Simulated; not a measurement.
# Mo(100) film of 3 layers: lattice stability ahead of a resistivity run

Question: is the lattice of Mo(100) film of 3 layers stable, and if so, what are its coupling constant and resistivity?

Program: an electronic-structure code. Level of theory: DFT LDA, scalar-relativistic, plane waves, PAW. Results are calculated unless marked as measured.

Most raw output is cut from this account.

### Step 1. The starting structure

The cell holds 3 atoms: 3 Mo. Cell: a = 3.150 Å, b = 3.150 Å, c = 14.150 Å, α = 90.0°, β = 90.0°, γ = 90.0°. It derives from Mo. Vacuum lies along c.

### Step 2. Rough relaxation

Large forces or a large pressure at the start call for a first relaxation with loose thresholds.

Contents of input.yaml:

```yaml
crystal:
  lattice:
    - [3.15, 0.0, 0.0]
    - [0.0, 3.15, 0.0]
    - [0.0, 0.0, 14.15]
  atoms:
    - { symbol: Mo, position: [0.0, 0.0, 0.38869258] }
    - { symbol: Mo, position: [0.5, 0.5, 0.5] }
    - { symbol: Mo, position: [0.0, 0.0, 0.61130742] }
  periodic: [true, true, false]
kpoints:
  mp_grid: { grid: [6, 6, 1] }
hamiltonian:
  xc: lda
scf:
  occupations: { method: gaussian, width: 0.1 }
output:
  forces: true
  stress: true
  eigenvalues: true
relax:
  adjacent_minimum: "off"
  f_tol: 0.05
  max_steps: 80
  cell: { stress_2d_tol: 0.02 }
```

Run with:

```
> dft run input.yaml --threads 4 --pin off --max-ram 16384MiB --backend cpu --events-out ev --progress --plain --runs-dir out
```

Elapsed: 12 s, on 4 threads of Arm Neoverse V1, shared host; peak memory 0.54 GiB; 45 s of CPU time.

Relaxation path:

```csv
step,energy less that of the first step (eV),largest force component (eV/Å),volume (Å³)
1,0.0000,1.9837,298.67
2,-0.6182,1.1453,282.28
3,-0.8217,0.0687,264.64
4,-0.8485,0.2012,255.52
5,-0.8568,0.0321,251.45
6,-0.8570,0.0072,252.31
7,-0.8570,0.0048,252.09
8*,-0.8566,0.0047,252.09
```

Relaxation steps marked * repeat the geometry before them on a plane-wave basis chosen anew for their cell, so energy and pressure can jump there.

The run keeps the 16 symmetry operations that it works with, so distortions that break them were not tested.

```csv
cell as run,before,after,change
a (Å),3.150,2.894,-8.1 %
b (Å),3.150,2.894,-8.1 %
```

The atoms that moved most (Å, along periodic axes as changes of fractional coordinates times the final cell, across vacuum about the mean position):

```csv
atom,dx,dy,dz,length
Mo3,0.000,0.000,0.045,0.045
Mo1,0.000,0.000,-0.045,0.045
```

The relaxed structure:

```xyz
3
Lattice="2.8940 0.0000 0.0000 0.0000 2.8940 0.0000 0.0000 0.0000 30.1000" Properties=species:S:1:pos:R:3
Mo    0.0000    0.0000    5.4550
Mo    1.4470    1.4470    7.0750
Mo    0.0000    0.0000    8.6950
```

Numbers from this step:

- metallic on mesh: yes
- gap on the k-mesh: 0 eV

The relaxation ends with a largest force component of 0.0047 eV/Å.

### Step 3. Relaxing cell and atoms

The structure is brought to rest under this functional.

Contents of input.yaml:

```yaml
crystal:
  lattice:
    - [2.8940020412, 0.0, 0.0]
    - [0.0, 2.8940020412, 0.0]
    - [0.0, 0.0, 30.099999972]
  atoms:
    - { symbol: Mo, position: [0.0, 0.0, 0.1812306955] }
    - { symbol: Mo, position: [0.5, 0.5, 0.2350498341] }
    - { symbol: Mo, position: [0.0, 0.0, 0.2888689728] }
  periodic: [true, true, false]
kpoints:
  mp_grid: { grid: [10, 10, 1] }
hamiltonian:
  xc: lda
scf:
  occupations: { method: gaussian, width: 0.1 }
output:
  forces: true
  stress: true
  eigenvalues: true
  write_density: true
  write_potential: true
  elf: true
  volumetric_format: npy
relax:
  adjacent_minimum: "off"
  f_tol: 0.005
  max_steps: 80
  cell: { stress_2d_tol: 0.02 }
```

Elapsed: 26 s, on 4 threads; peak memory 0.58 GiB.

The steps of the relaxation:

```csv
step,energy less that of the first step (eV),largest force component (eV/Å),volume (Å³)
1,0.0000,0.1325,252.09
2,-0.0042,0.0044,253.23
3,-0.0166,0.1022,257.94
4,0.3483,1.7356,279.65
5,0.0027,0.4079,268.70
6,-0.0185,0.2792,262.72
7,-0.0245,0.0362,262.82
8,-0.0246,0.0077,262.28
9,-0.0246,0.0003,262.45
10,-0.0248,0.0003,262.45
```

The log counts 1 steps on a newly chosen plane-wave basis, not all of them marked here; energy and pressure can jump at such steps. Relaxation steps 4, 5 were tried and not accepted.

```csv
cell as run,before,after,change
a (Å),2.894,2.953,+2.0 %
b (Å),2.894,2.953,+2.0 %
```

The atoms that moved most (Å, along periodic axes as changes of fractional coordinates times the final cell, across vacuum about the mean position):

```csv
atom,dx,dy,dz,length
Mo1,0.000,0.000,0.090,0.090
Mo3,0.000,0.000,-0.090,0.090
```

Final coordinates:

```
Mo
1.0
     2.95283    0.00000    0.00000
     0.00000    2.95283    0.00000
     0.00000    0.00000   30.10000
Mo
3
Direct
  0.00000 0.00000 0.18421
  0.50000 0.50000 0.23505
  0.00000 0.00000 0.28589
```

Valence density in the ca plane at fractional y = 0.000, with atoms of Mo within 0.2 Å of it. It is the smooth field of the valence electrons, not physical close to the nuclei.

Ten steps, logarithmic in the rise over the least value, from '0' (0.0 e/Å³) to '9' (6.5 e/Å³), each cell a mean:
```
00000000000137999743458998521000000000000000
00000000000125787543346886421000000000000000
00000000000123455433344554210000000000000000
00000000000112333333333333210000000000000000
00000000000112344433334443210000000000000000
00000000000124676543345665310000000000000000
00000000000136898643358998521000000000000000
00000000000137999753459999621000000000000000
```
Columns run along c (16.0 Å, from fractional 0.00 to 0.53 of the cell), rows up along a (3.0 Å). Atoms in or near the plane, at fractional coordinates: Mo at (0.18, 0.00), Mo at (0.29, 0.00).

Electrostatic potential energy in the ca plane at fractional y = 0.000, with atoms of Mo within 0.2 Å of it. With pseudopotentials it is smooth inside the atoms' cores, unlike the true potential.

Ten even steps from '0' (-76 eV) to '9' (0 eV), each cell a mean:
```
99999999999984000489972002689999999999999999
99999999999987434789985335899999999999999999
99999999999998878899998778999999999999999999
99999999999999999999999999999999999999999999
99999999999999888999999889999999999999999999
99999999999998656899987557899999999999999999
99999999999985201589973113799999999999999999
99999999999984000379961001689999999999999999
```
Columns run along c (16.0 Å, from fractional 0.00 to 0.53 of the cell; values clipped at the 3rd and 97th percentile), rows up along a (3.0 Å). Atoms in or near the plane, at fractional coordinates: Mo at (0.18, 0.00), Mo at (0.29, 0.00).

ELF in the ca plane at fractional y = 0.000, with atoms of Mo within 0.2 Å of it. It is the smooth field of the valence electrons, not physical close to the nuclei.

Values, 5 rows by 16 columns, each cell a mean:
```
0.00 0.00 0.03 0.08 0.21 0.67 0.42 0.33 0.64 0.46 0.08 0.05 0.01 0.00 0.00 0.00
0.00 0.01 0.04 0.15 0.22 0.34 0.35 0.38 0.33 0.26 0.19 0.08 0.01 0.00 0.00 0.00
0.00 0.01 0.05 0.20 0.32 0.29 0.38 0.36 0.33 0.31 0.27 0.10 0.01 0.00 0.00 0.00
0.00 0.00 0.04 0.12 0.19 0.49 0.36 0.37 0.46 0.32 0.14 0.07 0.01 0.00 0.00 0.00
0.00 0.00 0.03 0.06 0.22 0.61 0.43 0.31 0.59 0.48 0.07 0.04 0.01 0.00 0.00 0.00
```
Columns run along c (16.0 Å, from fractional 0.00 to 0.53 of the cell), rows up along a (3.0 Å). Atoms in or near the plane, at fractional coordinates: Mo at (0.18, 0.00), Mo at (0.29, 0.00).

The relaxation ends with a largest force component of 3.0e-4 eV/Å.

### Step 4. Tight relaxation

Residual forces and stress shift phonon frequencies, so the cell is relaxed again, with tight thresholds and the mesh and smearing of this input.

input.yaml, the sections that differ from step 3:

```yaml
crystal:
  lattice:
    - [2.9528261348, 0.0, 0.0]
    - [0.0, 2.9528261348, 0.0]
    - [0.0, 0.0, 30.099999972]
  atoms:
    - { symbol: Mo, position: [0.0, 0.0, 0.1842135136] }
    - { symbol: Mo, position: [0.5, 0.5, 0.2350498341] }
    - { symbol: Mo, position: [0.0, 0.0, 0.2858861546] }
  periodic: [true, true, false]
scf:
  occupations: { method: methfessel_paxton, width: 0.2 }
relax:
  adjacent_minimum: "off"
  f_tol: 0.001
  max_steps: 60
  cell: { stress_2d_tol: 0.002 }
# kpoints, hamiltonian, output: as in step 3
```

It took 14 s on 4 threads; peak memory 0.58 GiB.

Little changed from the start: no atom moved by 0.005 Å and no cell edge by 0.1 %.

Valence density in the ca plane at fractional y = 1.000, with atoms of Mo within 0.2 Å of it. It is the smooth field of the valence electrons, not physical close to the nuclei.

Values in e/Å³, 5 rows by 16 columns, each cell a mean:
```
0.0 0.0 0.0 0.0 0.4 4.7 1.5 0.5 4.4 1.8 0.0 0.0 0.0 0.0 0.0 0.0
0.0 0.0 0.0 0.0 0.1 0.8 0.5 0.3 0.8 0.3 0.0 0.0 0.0 0.0 0.0 0.0
0.0 0.0 0.0 0.0 0.1 0.3 0.3 0.3 0.3 0.2 0.0 0.0 0.0 0.0 0.0 0.0
0.0 0.0 0.0 0.0 0.2 1.7 0.7 0.4 1.6 0.6 0.0 0.0 0.0 0.0 0.0 0.0
0.0 0.0 0.0 0.0 0.5 5.6 1.9 0.5 5.3 2.3 0.0 0.0 0.0 0.0 0.0 0.0
```
Columns run along c (16.0 Å, from fractional 0.00 to 0.53 of the cell), rows up along a (3.0 Å). Atoms in or near the plane, at fractional coordinates: Mo at (0.18, 0.00), Mo at (0.29, 0.00).

ELF in the ca plane at fractional y = 1.000, with atoms of Mo within 0.2 Å of it. It is the smooth field of the valence electrons, not physical close to the nuclei.

Ten even steps from '0' (0.00) to '9' (0.72), each cell a mean:
```
00000000001027989734439889510100000000000000
00000000111125898445546897311110000000000000
00000000122333344455554443333211000000000000
00000000123444444554455444444321000000000000
00000000123333334554554333333321000000000000
00000000112223665445544665322211000000000000
00000000011126999635438999411110000000000000
00000000000027858734339769510000000000000000
```
Columns run along c (16.0 Å, from fractional 0.00 to 0.53 of the cell), rows up along a (3.0 Å). Atoms in or near the plane, at fractional coordinates: Mo at (0.18, 0.00), Mo at (0.29, 0.00).

Electrostatic potential energy in the ca plane at fractional y = 1.000, with atoms of Mo within 0.2 Å of it. With pseudopotentials it is smooth inside the atoms' cores, unlike the true potential.

Ten even steps from '0' (-76 eV) to '9' (0 eV), each cell a mean:
```
99999999999984000489972002689999999999999999
99999999999987434789985335899999999999999999
99999999999998878899998778999999999999999999
99999999999999999999999999999999999999999999
99999999999999888999999889999999999999999999
99999999999998656899987557899999999999999999
99999999999985201589973113799999999999999999
99999999999984000379961001689999999999999999
```
Columns run along c (16.0 Å, from fractional 0.00 to 0.53 of the cell; values clipped at the 3rd and 97th percentile), rows up along a (3.0 Å). Atoms in or near the plane, at fractional coordinates: Mo at (0.18, 0.00), Mo at (0.29, 0.00).

### Step 5. Phonons by linear response: q 2×2×1, k 6×6×1

Couplings are defined for a stable lattice alone, so phonons come first.

Contents of input.yaml:

```yaml
crystal:
  lattice:
    - [2.9505434339, 0.0, 0.0]
    - [0.0, 2.9505434339, 0.0]
    - [0.0, 0.0, 30.099999972]
  atoms:
    - { symbol: Mo, position: [0.0, 0.0, 0.1841110806] }
    - { symbol: Mo, position: [0.5, 0.5, 0.2350498341] }
    - { symbol: Mo, position: [0.0, 0.0, 0.2859885876] }
  periodic: [true, true, false]
kpoints:
  mp_grid: { grid: [6, 6, 1] }
hamiltonian:
  xc: lda
scf:
  occupations: { method: methfessel_paxton, width: 0.2 }
output:
  eigenvalues: true
phonons:
  method: dfpt
  qmesh: [2, 2, 1]
  temperatures: { t_max: 1000, t_step: 50 }
  qpath:
    path: [[0.0, 0.0, 0.0], [0.0, 0.5, 0.0], [0.5, 0.5, 0.0], [0.0, 0.0, 0.0]]
    npoints: 10
```

The job ended after 84 s (4 threads; peak memory 0.79 GiB).

Numbers from this step:

- share of imaginary modes in the plain interpolation between solved wavevectors: 0.4186
- highest frequency, solved or plainly interpolated: 311.3 cm⁻¹

Solved on the 2×2×1 mesh alone; all other wavevectors are interpolated. The phonon branches at the labelled points (cm⁻¹):

```csv
point,branch 1,branch 2,branch 3,branch 4,branch 5,branch 6,branch 7,branch 8,branch 9
Γ,0,0,0,84,84,160,160,161,182
halfway,-103,-100,-4,48,84,140,158,160,248
X,-160,-159,-84,-19,108,126,149,168,311
halfway,-182,-164,-143,-135,-21,138,164,230,295
M,-202,-202,-171,-171,-114,150,178,278,278
halfway,-124,-121,-120,-114,94,112,164,233,242
Γ,0,0,0,84,84,160,160,161,182
```

Lowest modes at the softest wavevector of the mesh. Modes at q = (0.500, 0.500, 0.000) (negative means imaginary):

```csv
mode,frequency (cm⁻¹)
1,-201.6
2,-201.6
3,-170.9
4,-170.9
5,-114.1
6,149.8
```

Displacements in mode 2 (-201.6 cm⁻¹), the largest set to 1, in the home cell:
```
Mo1  1.00 -0.44  0.00
Mo2 -0.03  0.06  0.00
Mo3  1.00 -0.44  0.00
```

Displacements in mode 4 (-170.9 cm⁻¹), the largest set to 1, in the home cell:
```
Mo1 -1.00  0.13  0.00
Mo2  0.00  0.00  0.00
Mo3  1.00 -0.13  0.00
```

Among the solved wavevectors the lowest mode, translations apart, is -202 cm⁻¹, imaginary.

### Step 6. Phonons: q 2×2×1, k 8×8×1

An imaginary mode on so few k-points may come from the sampling, so the phonons are repeated with another k mesh.

input.yaml: that of step 5 with these lines changed.

```diff
@@ -11,3 +11,3 @@
 kpoints:
-  mp_grid: { grid: [6, 6, 1] }
+  mp_grid: { grid: [8, 8, 1] }
 hamiltonian:
```

The mesh is denser.

Wall time 1.8 min (4 threads); peak memory 0.86 GiB; 7 min of CPU time.

This step gave:

| Property | Result |
| --- | --- |
| share of imaginary modes in the plain interpolation between solved wavevectors | 0.2105 |
| highest frequency, solved or plainly interpolated | 322.1 cm⁻¹ |

Solved on the 2×2×1 mesh alone; all other wavevectors are interpolated. Phonon branches along the path, in cm⁻¹:

```csv
point,branch 1,branch 2,branch 3,branch 4,branch 5,branch 6,branch 7,branch 8,branch 9
Γ,0,0,0,103,103,197,197,220,237
halfway,-43,-17,98,99,105,183,186,214,268
X,-88,-45,106,119,136,160,171,178,322
halfway,-81,-80,39,52,151,175,197,242,310
M,-104,-104,-77,-77,165,181,234,292,292
halfway,-28,32,55,60,117,182,201,250,264
Γ,0,0,0,103,103,197,197,220,237
```

Lowest modes at the softest wavevector of the mesh. Modes at q = (0.500, 0.500, 0.000) (negative means imaginary):

```csv
mode,frequency (cm⁻¹)
1,-104.2
2,-104.2
3,-76.9
4,-76.9
5,165.0
6,180.6
```

Displacements in mode 1 (-104.2 cm⁻¹), the largest set to 1, in the home cell:
```
Mo1 1.00 0.17 0.00
Mo2 0.02 0.10 0.00
Mo3 1.00 0.17 0.00
```

Displacements in mode 3 (-76.9 cm⁻¹), the largest set to 1, in the home cell:
```
Mo1 -1.00 -0.69  0.00
Mo2  0.00  0.00  0.00
Mo3  1.00  0.69  0.00
```

The modes has structure finer than the step of the table below, so its rows give means over 10 cm⁻¹, whole bins alone (the curve runs from -113 to 341 cm⁻¹). Peaks (cm⁻¹: height): -76.1: 0.0394, 43.9: 0.0173, 69.6: 0.0321, 103.9: 0.0671, 181.1: 0.0760, 252.5: 0.0177, 289.6: 0.0229.

Phonopy on the run's constants, 19x19x1 mesh, Gaussian sigma 3.2 cm⁻¹. The modes by wavenumber; means over each step:

```csv
wavenumber (cm⁻¹),modes (1/cm⁻¹/cell)
-100,0.00764
-90,0.0158
-80,0.0355
-70,0.0300
-60,0.0253
-50,0.0247
-40,0.0174
-30,0.0193
-20,0.00858
-10,0.00413
0,0.00584
10,0.0118
20,0.0143
30,0.0141
40,0.0114
50,0.0131
60,0.00786
70,0.0243
80,0.0162
90,0.0327
100,0.0559
110,0.0364
120,0.0172
130,0.0145
140,0.0143
150,0.0107
160,0.0148
170,0.0311
180,0.0683
190,0.0509
200,0.0390
210,0.0289
220,0.0253
230,0.0240
240,0.0144
250,0.0131
260,0.00967
270,0.0142
280,0.0137
290,0.0205
300,0.0176
310,0.0147
320,0.00920
330,6.2e-4
```

No LO-TO term; unit eigenvectors of the mass-weighted matrix. Modes at Γ:

```csv
mode,frequency (cm⁻¹),symmetry
1,0.0,unnamed
2,0.0,unnamed
3,0.0,unnamed
4,103.2,Eg
5,103.2,Eg
6,197.0,Eu
7,197.0,Eu
8,220.2,A1g
9,237.2,A2u
```

Displacements in mode 4 (103.2 cm⁻¹), the largest set to 1:
```
Mo1  1.00  0.32  0.00
Mo2  0.00  0.00  0.00
Mo3 -1.00 -0.32  0.00
```

Displacements in mode 7 (197.0 cm⁻¹), the largest set to 1:
```
Mo1 -0.50  0.11  0.00
Mo2  1.00 -0.22  0.00
Mo3 -0.50  0.11  0.00
```

Among the solved wavevectors the lowest mode, translations apart, is -104 cm⁻¹, imaginary.

### Step 7. Phonons by linear response: Fermi–Dirac smearing of 0.3 eV

The phonons are repeated on the same meshes with a wide Fermi–Dirac smearing, to see whether the soft mode comes from sharp features of the Fermi surface.

input.yaml: that of step 6 with these lines changed.

```diff
@@ -15,3 +15,3 @@
 scf:
-  occupations: { method: methfessel_paxton, width: 0.2 }
+  occupations: { method: fermi_dirac, width: 0.3 }
 output:
```

Run time: 2.1 min. Hardware: 4 threads; peak memory 0.93 GiB.

Numbers from this step:

- share of imaginary modes in the plain interpolation between solved wavevectors: 0.1108
- highest frequency, solved or plainly interpolated: 309.2 cm⁻¹

Solved on the 2×2×1 mesh alone; all other wavevectors are interpolated. The phonon branches at the labelled points (cm⁻¹):

```csv
point,branch 1,branch 2,branch 3,branch 4,branch 5,branch 6,branch 7,branch 8,branch 9
Γ,0,0,0,100,100,179,179,185,232
halfway,-50,35,94,108,110,162,171,216,255
X,-78,40,88,130,145,152,165,191,309
halfway,-39,-13,72,93,144,164,192,234,297
M,-42,-42,52,52,158,177,194,282,282
halfway,-28,65,78,92,121,153,207,240,249
Γ,0,0,0,100,100,179,179,185,232
```

Lowest modes at the softest wavevector of the mesh. Modes at q = (0.500, 0.000, 0.000) (negative means imaginary):

```csv
mode,frequency (cm⁻¹)
1,-78.1
2,39.6
3,87.5
4,129.9
5,145.1
6,151.8
```

Displacements in mode 1 (-78.1 cm⁻¹), the largest set to 1, in the home cell:
```
Mo1  1.00  0.00  0.00
Mo2  0.00  0.00  0.79
Mo3 -1.00  0.00  0.00
```

Displacements in mode 4 (129.9 cm⁻¹), the largest set to 1, in the home cell:
```
Mo1 0.00 0.00 1.00
Mo2 0.00 0.00 0.00
Mo3 0.00 0.00 1.00
```

Among the solved wavevectors the lowest mode, translations apart, is -78.1 cm⁻¹, imaginary.

For the lowest on path, step 6 gave -104 cm⁻¹; this run, with occupations Fermi-Dirac and smearing width 0.3 eV, gives -78.1 cm⁻¹.

### Step 8. Summary of results

```yaml
phonon_run_of_the_rows_without_a_label_of_their_own: LDA, q 2×2×1, k 8×8×1
softest_mode_on_the_q_mesh: -104 cm⁻¹ at q = (0.5, 0.5, 0)
highest_frequency_solved_or_plainly_interpolated: 322 cm⁻¹
```

The lattice is dynamically unstable at this level: a mode at q = (0.5, 0.5, 0) is imaginary, 104i cm⁻¹, so no harmonic coupling constant or resistivity is defined for this structure. These meshes are coarse, and single modes of a metal can move by tens of cm⁻¹ with the k mesh. The structure was built by hand as an ordered model, and its stability against other phases was not tested.

[Logs are printed without paths, hosts, clocks, repeated set-up lines and the standing remarks that a program may print on its own settings, such as how far it seeks lower states.]

[Hosts, paths, dates, database ids (printed as entryN), source tags and the programs' standing remarks are cut or masked in the printed files.]
